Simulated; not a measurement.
# A thicker film of SrO (001) from five thinner ones

In a field along its normal an insulating film takes a dipole p. Written as a length, p/(ε₀AE), it should grow by 1 − 1/ε for each ångström added.

Set-up. Plane waves with PAW datasets (the program's set soft_2), PBEsol; rocksalt films relaxed at a bulk in-plane lattice constant near the measured one, then held in weak fields of both signs with a dipole correction (A is the cell's area, E the outer field).

```tsv
run	distance between the outer atoms (Å)	p/(ε₀AE) (Å)
3 units	5.029	6.726
4 units	7.585	8.638
5 units	10.135	10.529
6 units	12.687	12.422
8 units	17.791	16.208
10 units	22.891	?
```

**Question.** What value belongs in the row marked “?”, and how far can the other rows tell?

A least-squares line through the 5 rows shown has slope 0.7427 and intercept 2.9983; no row lies more than 0.007 Å off it. That slope means ε = 1/(1 − 0.7427) = 3.89. At 22.891 it gives 0.7427 × 22.891 + 2.9983 = 19.999 Å, beyond the rows fitted. Rounding and scatter of the rows alone allow about ±0.014 Å there.

The run itself gives 19.989 Å: a miss of −0.010 Å, or 0.1 % of the value. The length is met to within 1 %, though ε is more sensitive than the length: the two thickest films give ε = 3.87.

**Limits.** This is the electronic response alone. A unit is one step of the cut along the normal (a plane, a pair of planes or a cell), and the layers relax along it, away from their bulk spacing where the functional's lattice constant differs from the one held.

Measured cost of this study's runs, whether or not they are used above (PBEsol, SrO, k-mesh 8×8×1, cutoff 420 eV), all on 4 threads of Arm Neoverse V1, shared host:

| run | atoms | runs | wall time |
| --- | --- | --- | --- |
| relaxation of atoms | 6 | 3 | 15 to 17 s each |
| SCF | 6 | 3 | 4.6 to 5.6 s each |
| relaxation of atoms | 8 | 1 | 27 s |
| SCF | 8 | 3 | 6.9 to 8.4 s each |
| relaxation of atoms | 10 | 3 | 35 to 41 s each |
| SCF | 10 | 3 | 10 to 13 s each |
| relaxation of atoms | 12 | 1 | 63 s |
| SCF | 12 | 3 | 15 to 18 s each |
| relaxation of atoms | 16 | 3 | 92 to 96 s each |
| SCF | 16 | 3 | 28 to 33 s each |
| relaxation of atoms | 20 | 1 | 3.1 min |
| SCF and DOS | 20 | 1 | 47 s |
| SCF | 20 | 2 | 55 to 56 s each |

[Logs are printed without paths, hosts, clocks, repeated set-up lines and the standing remarks that a program may print on its own settings, such as how far it seeks lower states.]
